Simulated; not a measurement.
Entries from a set of simulations; values are calculated unless marked as measured.

**TiNiCl6: relaxing a made-up structure**

It takes space group R-3 (No. 148, trigonal). The conventional cell has a = 5.917 Å, b = 5.917 Å, c = 15.986 Å, α = 90.00°, β = 90.00°, γ = 120.00°. Nearest to Ni lie 6 Cl at 2.35 Å. Ti has 6 Cl at 2.34 Å nearest. Nearest to Cl lie 1 Ti at 2.34 Å and 1 Ni at 2.35 Å. Farther neighbours and most contacts between anions are not listed.

```yaml
method: DFT, PBEsol, plane-wave PAW, files of the set soft_1, scalar-relativistic, ferromagnetic start, cell and ions relaxed at zero pressure; PAW set soft_1 (and 1 further level or step)
program: unnamed code
settings_of_one_run: cutoff 420 eV, 5×5×5 k-mesh, Fermi-Dirac occupations, smearing width 0.05 eV, collinear spin, PAW set soft 1, starting moments 1 1 0 0 0 0 0 0 μB
cost: 2 runs, 77 s in all on 4 threads of Arm Neoverse V2, shared host (the runs of this entry)
notes: The run is spin-polarised, with a total moment of 2.00 μB a cell (absolute 2.07).
space_group_relaxed: R-3
conventional_cell: a = 5.917, b = 5.917, c = 15.986 Å; α = 90.0°, β = 90.0°, γ = 120.0°
volume_per_atom: 20.20 Å³ (guess 25.66)
total_moment: 2.00 μB in the cell of 8 atoms
```

TiNiCl6 relaxes to R-3 with a = 5.917, b = 5.917 and c = 15.986 Å. The guessed volume was 27 % too large.

[Logs are printed without paths, hosts, clocks, repeated set-up lines and the standing remarks that a program may print on its own settings, such as how far it seeks lower states.]

[Hosts, paths, dates, database ids (printed as entryN), source tags and the programs' standing remarks are cut or masked in the printed files.]
